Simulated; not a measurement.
# Current across vacuum gaps: Ag(110) / 4.0 Å vacuum / Ag(110) and others

Wanted: the decay constant and apparent barrier from a series of gaps about Ag(110) / 4.0 Å vacuum / Ag(110).

Method: plane-wave DFT, PBE, PAW files; density and current solved under bias between two reservoirs (Landauer), atoms on ideal sites; PAW set soft_1.

## 1. The structure

The cell holds 34 atoms: 34 Ag. Its edges and angles: a = 2.889 Å, b = 4.086 Å, c = 64.230 Å, α = 90.0°, β = 90.0°, γ = 90.0°. It derives from Ag. Regions: left lead, 17 atoms (17 Ag); right lead, 17 atoms (17 Ag). Vacuum lies along c.

## 2. The sweep at 4.0 Å

The density is solved on a 7×5 mesh with one point along the slab's normal, since vacuum closes the cell; the transmission takes a finer 14×10 mesh, because tunnelling weighs small parts of the zone. The current is taken at 300 K, and the energy step of 0.036 eV resolves that Fermi function; the density is filled with the wider smearing of 0.1 eV, which the coarser mesh needs. The outer part of each lead acts as a reservoir.

input.yaml reads:

```yaml
crystal:
  lattice:
    - [2.8893797293, 0.0, 0.0]
    - [0.0, 4.0862, 0.0]
    - [0.0, 0.0, 64.2300756686]
  atoms:
    - { symbol: Ag, position: [0.0, 0.0, 0.1089832127] }
    - { symbol: Ag, position: [0.5, 0.5, 0.1314756331] }
    - { symbol: Ag, position: [0.0, 0.0, 0.1539680535] }
    - { symbol: Ag, position: [0.5, 0.5, 0.1764604739] }
    - { symbol: Ag, position: [0.0, 0.0, 0.1989528943] }
    - { symbol: Ag, position: [0.5, 0.5, 0.2214453148] }
    - { symbol: Ag, position: [0.0, 0.0, 0.2439377352] }
    - { symbol: Ag, position: [0.5, 0.5, 0.2664301556] }
    - { symbol: Ag, position: [0.0, 0.0, 0.288922576] }
    - { symbol: Ag, position: [0.5, 0.5, 0.3114149964] }
    - { symbol: Ag, position: [0.0, 0.0, 0.3339074168] }
    - { symbol: Ag, position: [0.5, 0.5, 0.3563998372] }
    - { symbol: Ag, position: [0.0, 0.0, 0.3788922576] }
    - { symbol: Ag, position: [0.5, 0.5, 0.401384678] }
    - { symbol: Ag, position: [0.0, 0.0, 0.4238770984] }
    - { symbol: Ag, position: [0.5, 0.5, 0.4463695188] }
    - { symbol: Ag, position: [0.0, 0.0, 0.4688619392] }
    - { symbol: Ag, position: [0.0, 0.0, 0.5311380608] }
    - { symbol: Ag, position: [0.5, 0.5, 0.5536304812] }
    - { symbol: Ag, position: [0.0, 0.0, 0.5761229016] }
    - { symbol: Ag, position: [0.5, 0.5, 0.598615322] }
    - { symbol: Ag, position: [0.0, 0.0, 0.6211077424] }
    - { symbol: Ag, position: [0.5, 0.5, 0.6436001628] }
    - { symbol: Ag, position: [0.0, 0.0, 0.6660925832] }
    - { symbol: Ag, position: [0.5, 0.5, 0.6885850036] }
    - { symbol: Ag, position: [0.0, 0.0, 0.711077424] }
    - { symbol: Ag, position: [0.5, 0.5, 0.7335698444] }
    - { symbol: Ag, position: [0.0, 0.0, 0.7560622648] }
    - { symbol: Ag, position: [0.5, 0.5, 0.7785546852] }
    - { symbol: Ag, position: [0.0, 0.0, 0.8010471057] }
    - { symbol: Ag, position: [0.5, 0.5, 0.8235395261] }
    - { symbol: Ag, position: [0.0, 0.0, 0.8460319465] }
    - { symbol: Ag, position: [0.5, 0.5, 0.8685243669] }
    - { symbol: Ag, position: [0.0, 0.0, 0.8910167873] }
kpoints:
  mp_grid: { grid: [7, 5, 1] }
hamiltonian:
  xc: pbe
  pseudopotentials: { kind: paw, paw: { folder: soft_1 } }
scf:
  occupations: { method: fermi_dirac, width: 0.1 }
  max_iter: 80
output:
  current_voltage:
    leads: [[7, 9], [24, 26]]
    bias: [0.4, 0.8]
    kmesh: [14, 10]
    de: 0.036
    electrode_ends: [16, 17]
  write_potential: true
  write_density: true
  volumetric_format: npy
  elf: true
```

Started as:

```console
dft run input.yaml --threads 4 --pin off --max-ram 15360MiB --backend cpu --events-out ev --progress --plain --runs-dir out
```

Numbers of over 12 decimals in the logs are rounded to 6 here.

The program printed:

```text
Engine: dft, aarch64-unknown-linux-gnu
Pseudopotentials: kind: paw
Pseudopotential: Ag, paw, valence charge 19, recommended cutoff 420 eV (normal), soft_1/Ag.paw
Functional definition: PBE
  parameter kappa = 0.804
  parameter beta = 0.066725
  exchange = pbe_x(kappa = kappa, mu = beta*pi^2/3)
  correlation = pbe_c(beta = beta)
Crystal: 34 atoms, lattice volume = 758.338 Å³
Basis set: ecut = 420 eV, 14827 PW (Γ)
Bands: 388, of which v1, the nominal top of the filled ones, is band 323 counted from 1 (322 counted from 0)
Symmetry: 8 space group operations
Space group: Pmmm (ITA 47), of the structure as read, at distance tolerance 9.1e-5 Å
k-points: 12 of 35
Non-local potential: Ag, projectors of the file, l = 0: 3, l = 1: 2, l = 2: 2, l = 3: 1
PAW form: soft (Blöchl's): semilocal exchange-correlation on the pseudo side does not see the compensation charge
PAW one-centre angular grid: Ag, 590 points (default); XC on 64 Gauss nodes
Initial density: superposition of atomic densities (neutral atoms: chi_scale 0, normalization atom)
Initial wavefunctions: pseudopotential atomic-orbital guess
Functional: x = pbe(κ = 0.804, μ = 0.219515), c = pbe(β = 0.066725)
SCF iter   1: F=—  HF=-258086.251240 eV  |F-HF|=—  |Δ(HF+E_count)|=         —  Δρ=5.93e-2  dr2=2.95e1  ethr=3.10e-3  ⟨swp⟩=5.3  Hψ=14924  notcnv=0  defer=295
preconditioner: auto → LDOS  [metal: Δε(μ)=0.036 eV  Ē_g=9.793 eV  σ=0.100 eV  W_gap=0.09  n_scr=206 (ndim 8)  ℏωp=26.1 eV  f_vac=0.220  D(μ)=8.76/eV (n_scr^D=28)  β→1.0]
SCF iter   2: F=—  HF=-258093.258240 eV  |F-HF|=—  |Δ(HF+E_count)|=    7.01e0  Δρ=8.72e-2  dr2=4.69e1  ethr=3.10e-3  ⟨swp⟩=2.8  Hψ=9720  notcnv=0  defer=546
SCF iter   3: F=—  HF=-258078.788785 eV  |F-HF|=—  |Δ(HF+E_count)|=    1.45e1  Δρ=1.61e-2  dr2=1.39e0  ethr=3.10e-3  ⟨swp⟩=2.8  Hψ=8412  notcnv=0  defer=553
SCF iter   4: F=—  HF=-258078.421434 eV  |F-HF|=—  |Δ(HF+E_count)|=   3.67e-1  Δρ=1.49e-3  dr2=1.81e-2  ethr=2.15e-4  ⟨swp⟩=2.3  Hψ=8478  notcnv=0  defer=550
SCF iter   5: F=—  HF=-258078.419813 eV  |F-HF|=—  |Δ(HF+E_count)|=   1.62e-3  Δρ=6.40e-4  dr2=2.85e-3  ethr=2.80e-6  ⟨swp⟩=2.9  Hψ=8751  notcnv=0  defer=550
SCF iter   6: F=—  HF=-258078.419920 eV  |F-HF|=—  |Δ(HF+E_count)|=   1.07e-4  Δρ=1.64e-4  dr2=1.60e-4  ethr=4.41e-7  ⟨swp⟩=2.1  Hψ=7709  notcnv=0  defer=550
SCF iter   7: F=—  HF=-258078.419980 eV  |F-HF|=—  |Δ(HF+E_count)|=   5.95e-5  Δρ=5.71e-5  dr2=3.25e-5  ethr=2.47e-8  ⟨swp⟩=2.6  Hψ=7875  notcnv=0  defer=550
SCF iter   8: F=—  HF=-258078.420679 eV  |F-HF|=—  |Δ(HF+E_count)|=   7.00e-4  Δρ=9.73e-6  dr2=6.47e-7  ethr=5.04e-9  ⟨swp⟩=2.1  Hψ=6585  notcnv=0  defer=550
SCF iter   9: F=—  HF=-258078.420680 eV  |F-HF|=—  |Δ(HF+E_count)|=   5.50e-7  Δρ=5.80e-6  dr2=2.47e-7  ethr=1.55e-11  ⟨swp⟩=13.7  Hψ=22215  notcnv=0
SCF iter  10: F=-258078.420680 eV  HF=-258078.420680 eV  |F-HF|=4.57e-9  |Δ(HF+E_count)|=   1.25e-8  Δρ=2.07e-6  dr2=3.44e-8  ethr=1.55e-11  ⟨swp⟩=4.9  Hψ=11956  notcnv=0
SCF 1 converged in 10 iterations: F = -258078.420680 eV  dr2 = 3.44e-8
  greatest PAW one-centre occupation: 1.001 electrons in one spin orbital (limit 2), on the Ag atom at site 26 (counted from 0), in its partial waves of l = 0
bias +0 V, iteration  1: dr2 4.33e-2 eV, mean Fermi level 12.2528 eV
bias +0 V, iteration  2: dr2 1.02e-2 eV, mean Fermi level 12.2479 eV
bias +0 V, iteration  3: dr2 3.97e-4 eV, mean Fermi level 12.2510 eV
bias +0 V, iteration  4: dr2 2.44e-5 eV, mean Fermi level 12.2520 eV
bias +0 V, iteration  5: dr2 2.30e-6 eV, mean Fermi level 12.2525 eV
bias +0 V, iteration  6: dr2 1.06e-7 eV, mean Fermi level 12.2527 eV
bias +0 V, iteration  7: dr2 2.06e-8 eV, mean Fermi level 12.2528 eV
bias +0.4 V, iteration  1: dr2 2.60e1 eV, mean Fermi level 12.2445 eV
bias +0.4 V, iteration  2: dr2 2.24e0 eV, mean Fermi level 12.2490 eV
bias +0.4 V, iteration  3: dr2 3.51e-2 eV, mean Fermi level 12.2525 eV
bias +0.4 V, iteration  4: dr2 1.49e-4 eV, mean Fermi level 12.2525 eV
bias +0.4 V, iteration  5: dr2 5.89e-5 eV, mean Fermi level 12.2526 eV
bias +0.4 V, iteration  6: dr2 2.57e-5 eV, mean Fermi level 12.2527 eV
bias +0.4 V, iteration  7: dr2 7.96e-7 eV, mean Fermi level 12.2526 eV
bias +0.4 V, iteration  8: dr2 1.87e-7 eV, mean Fermi level 12.2527 eV
bias +0.4 V, iteration  9: dr2 3.00e-8 eV, mean Fermi level 12.2527 eV
bias +0.8 V, iteration  1: dr2 1.17e-2 eV, mean Fermi level 12.2485 eV
bias +0.8 V, iteration  2: dr2 2.51e-3 eV, mean Fermi level 12.2474 eV
bias +0.8 V, iteration  3: dr2 3.47e-4 eV, mean Fermi level 12.2471 eV
bias +0.8 V, iteration  4: dr2 2.83e-5 eV, mean Fermi level 12.2469 eV
bias +0.8 V, iteration  5: dr2 2.17e-6 eV, mean Fermi level 12.2470 eV
bias +0.8 V, iteration  6: dr2 1.61e-6 eV, mean Fermi level 12.2470 eV
bias +0.8 V, iteration  7: dr2 3.34e-8 eV, mean Fermi level 12.2469 eV
transmission: 136 of 1344 steps passed
transmission: 276 of 1344 steps passed
[...]
transmission: 1344 of 1344 steps passed
WARN: The output density's exchange-correlation potential varies sharply where the density is thin. Do not read a vacuum level from v_tot or v_xc, or from such a field of the output density. On a cell that repeats whose density bears no net charge and no dipole along the vacuum's axis use v_es (v_loc + v_h of the components); under efield.dipole_correction with no amplitude use v_es + v_field, which holds any externa [...]
SCF converged after 10 iterations
Free energy (F): -258078.420680 eV
Harris-Foulkes:  -258078.420680 eV  (|F-HF|=4.57e-9)
Internal energy: -258078.171860 eV  (E = F + TS)
E sigma→0 (E₀):  -258078.296270 eV
Entropy (-TS):   -0.248820 eV (-7.318 meV/atom)
Fermi energy:    12.244354 eV
--- Per-component energies (eV) ---
  E_band       = -11255.262465
  E_kinetic    = 15907.176423
  E_local      = -1170299.993361  (includes V_loc(G=0)·N_el)
  E_nonlocal   = 1079.911402
  E_hartree    = 582956.158907
  E_xc         = -5407.003351
  E_vxc        = -6843.478429  (∫ρ·V_xc dr)
  E_paw        = -134487.351705  (= ΣΔE_a)
  E_vpaw       = -17011.319867  (= ΣTr[D̂ρ^β])
  E_aug_tail   = 0.012675  (compensation charges beyond the density's cutoff)
  E_ewald      = 452172.917150
  E_smearing   = -0.248820  (= −TS)
  E_closure    = -0.000000  (closes the sum)
  Σ components = -258078.420680   (vs F -258078.420680, Δ=0.00e0)
--- Band table (eV; the first three rows and the last of 12) ---
  k-point 0: bands = [... 319 lower, 9.7926, 10.3165, 10.5142, 11.1158, 11.3850, 12.0251, 12.3651, 13.0318, ... 61 higher]
  k-point 1: bands = [... 319 lower, 9.7240, 10.3580, 10.5381, 11.2247, 11.4839, 11.9627, 11.9661, 12.1605, ... 61 higher]
  k-point 2: bands = [... 319 lower, 9.5031, 9.8595, 9.8740, 10.0682, 10.1104, 10.3525, 10.3752, 10.7235, ... 61 higher]
  k-point 11: bands = [... 319 lower, 13.1492, 13.4359, 13.4566, 13.7670, 13.8392, 14.1217, 14.1508, 14.4608, ... 61 higher]
--- Current–voltage curve ---
  leads      : [7, 9] from 7.00 to 30.12 and [24, 26] from 34.12 to 57.23 Å, reservoirs outside 21.71 and 42.52
  electrodes : end at 30.12 and 34.12 Å
  density    : 406 bands, filled at a thermal energy of 1.000e-1 eV; current at 300 K
  bias (V)   current (A)   every other point   every other energy   edges, levels   drop (V)   electrons moved   misfit (meV)   iterations
        +0      0.0000e0            0.0000e0             0.0000e0        0.0000e0     +0.000            0.00e0           65.0   7
      +0.4     9.1293e-6           8.8899e-6            9.1313e-6      4.8595e-10     +0.328           8.91e-3           71.5   9
      +0.8     1.7772e-5           1.7491e-5            1.7779e-5       3.1837e-9     +0.663           1.83e-2           78.8   7
  At 0 V the conductance is 2.3443e-5 S, 1.9856e14 S/m².
```

Run time: 20 min. Hardware: 4 threads of Arm Neoverse V2, shared host; peak memory 9.1 GiB.

In the SCF lines HF is the Harris–Foulkes energy and dr2 the Hartree energy of the density residual, in eV; the loop may stop once dr2 is under the threshold and the program's other checks hold. Hψ counts applications of the Hamiltonian.

Numbers from this step:

- free energy: -258078.4207 eV
- energy at zero smearing: -258078.2963 eV
- Fermi energy: 12.24 eV
- conductance at 0 V: 1.99e14 S/m²
- conductance at 0 V per cell: 0.3026 G₀
- current at 0.4 V: 9.13e-6 A
- voltage drop at 0.4 V: 0.3283 V
- current at 0.8 V: 1.78e-5 A
- voltage drop at 0.8 V: 0.6628 V
- cell area: 11.81 Å²
- I/V at the lowest positive bias, per cell: 0.2946 G₀

Cell area 11.807 Å². Current through one cell, I against bias:

```csv
bias (V),"current through one cell, I (μA)"
0.000,0
0.400,9.13
0.800,17.8
```

Curves for up to five of the biases; the window between the two Fermi levels is ±V/2. Table of transmission per spin, zone mean by energy, zero at the mean Fermi level; read off at these points:

```csv
energy (eV),0 V,0.4 V,0.8 V
-0.684,-,-,0.224
-0.648,-,-,0.214
-0.576,-,-,0.224
-0.540,-,-,0.232
-0.504,-,-,0.235
-0.432,-,0.235,0.230
-0.396,-,0.253,0.248
-0.360,-,0.230,0.247
-0.324,-,0.260,0.258
-0.252,0.266,0.264,0.252
-0.216,0.276,0.278,0.257
-0.180,0.281,0.273,0.250
-0.144,0.290,0.285,0.263
-0.108,0.274,0.286,0.269
-0.072,0.294,0.283,0.283
-0.036,0.291,0.291,0.292
0.000,0.304,0.305,0.276
0.036,0.312,0.305,0.304
0.072,0.296,0.303,0.277
0.108,0.312,0.314,0.297
0.144,0.322,0.315,0.305
0.180,0.310,0.317,0.309
0.216,0.327,0.323,0.311
0.252,0.334,0.315,0.315
0.324,-,0.339,0.326
0.360,-,0.337,0.332
0.396,-,0.337,0.344
0.432,-,0.345,0.340
0.504,-,-,0.350
0.540,-,-,0.340
0.576,-,-,0.359
0.648,-,-,0.375
0.684,-,-,0.369
```

Open channels of the leads at 0 V, zone mean against energy, zero at the Fermi level:

```csv
energy (eV),channels left,channels right
-0.288,1.34,1.34
-0.252,1.36,1.36
-0.216,1.36,1.36
-0.180,1.39,1.39
-0.144,1.45,1.45
-0.108,1.39,1.39
-0.072,1.42,1.42
-0.036,1.41,1.41
0.000,1.42,1.42
0.036,1.42,1.42
0.072,1.39,1.39
0.108,1.42,1.42
0.144,1.42,1.42
0.180,1.39,1.39
0.216,1.42,1.42
0.252,1.42,1.42
0.288,1.42,1.42
```

Table of Hartree potential energy less that at 0 V, planar mean by z:

```csv
z (Å),0.4 V (eV),0.8 V (eV)
0.0,-0.00582,-0.00702
2.5,0.0798,0.167
5.0,0.162,0.334
7.5,0.192,0.383
10.0,0.188,0.377
12.5,0.181,0.362
15.0,0.172,0.345
17.5,0.168,0.336
20.0,0.171,0.340
22.5,0.164,0.330
25.0,0.163,0.329
27.5,0.161,0.327
30.0,0.158,0.326
32.5,-0.0466,-0.0832
35.0,-0.142,-0.284
37.5,-0.153,-0.308
40.0,-0.162,-0.331
42.5,-0.165,-0.337
45.0,-0.167,-0.341
47.5,-0.170,-0.346
50.0,-0.177,-0.361
52.5,-0.187,-0.379
55.0,-0.192,-0.387
57.5,-0.193,-0.391
60.0,-0.148,-0.299
62.5,-0.0649,-0.128
```

Electrostatic potential energy in the ca plane at fractional y = 0.000, with atoms of Ag within 0.2 Å of it. With pseudopotentials it is smooth inside the atoms' cores, unlike the true potential.

Ten even steps from '0' (-16 eV) to '9' (16 eV), each cell a mean:
```
03885023038840230388402303884033048999999999
16897200168972001689720026897200279999999999
78999755789987557899875578998755789999999999
89999988899999888999998889999988899999999999
89999877899998778999987789999877899999999999
47998522479985224799852247998522489999999999
04886000048850000588500005885000058999999999
02784056028840560388405503883056038999999999
```
Columns run along c (16.0 Å, from fractional 0.72 to 0.97 of the cell; values clipped at the 3rd and 97th percentile), rows up along a (2.9 Å). Atoms in or near the plane, at fractional coordinates: Ag at (0.76, 0.00), Ag at (0.80, 0.00), Ag at (0.85, 0.00), Ag at (0.89, 0.00).

Valence density in the ca plane at fractional y = 0.000, with atoms of Ag within 0.2 Å of it. It is the smooth field of the valence electrons, not physical close to the nuclei.

Ten even steps from '0' (0 e/Å³) to '9' (19 e/Å³), each cell a mean:
```
30000267300002673000027730000277300000000000
10000022100000221000002210000022000000000000
00000000000000000000000000000000000000000000
00000000000000000000000000000000000000000000
00000000000000000000000000000000000000000000
00000001000000010000001100000011000000000000
20000144200001442000014420000144100000000000
40000399400003894000039940000399300000000000
```
Columns run along c (16.0 Å, from fractional 0.72 to 0.97 of the cell), rows up along a (2.9 Å). Atoms in or near the plane, at fractional coordinates: Ag at (0.76, 0.00), Ag at (0.80, 0.00), Ag at (0.85, 0.00), Ag at (0.89, 0.00).

ELF in the ca plane at fractional y = 0.000, with atoms of Ag within 0.2 Å of it. It is the smooth field of the valence electrons, not physical close to the nuclei.

Ten even steps from '0' (0.00) to '9' (0.78), each cell a mean:
```
64223588642236886422368863223688642110000000
43222455432224554222245542122455432110000000
22222233222222332222223322122233221100000000
22222222222222222222222221112222221100000000
22222222222222222222222222122222221100000000
32222344322223443222234432122344321100000000
53223567532235675322357753223577532110000000
64223699642236996422369964224699642110000000
```
Columns run along c (16.0 Å, from fractional 0.72 to 0.97 of the cell), rows up along a (2.9 Å). Atoms in or near the plane, at fractional coordinates: Ag at (0.76, 0.00), Ag at (0.80, 0.00), Ag at (0.85, 0.00), Ag at (0.89, 0.00).

I/V at 0.4 V is 0.2946 G0 per cell.

By hand: at 0.8 V the transmission averages 0.287 per spin between −V/2 and V/2, so I ≈ G0 T V = 7.748×10⁻⁵ S × 0.287 × 0.8 V = 1.8e-5 A, against 1.8e-5 A from the program's sum.

(Part 1 of 2 ends here.)

[Logs are printed without paths, hosts, clocks, repeated set-up lines and the standing remarks that a program may print on its own settings, such as how far it seeks lower states.]

[Hosts, paths, dates, database ids (printed as entryN), source tags and the programs' standing remarks are cut or masked in the printed files.]
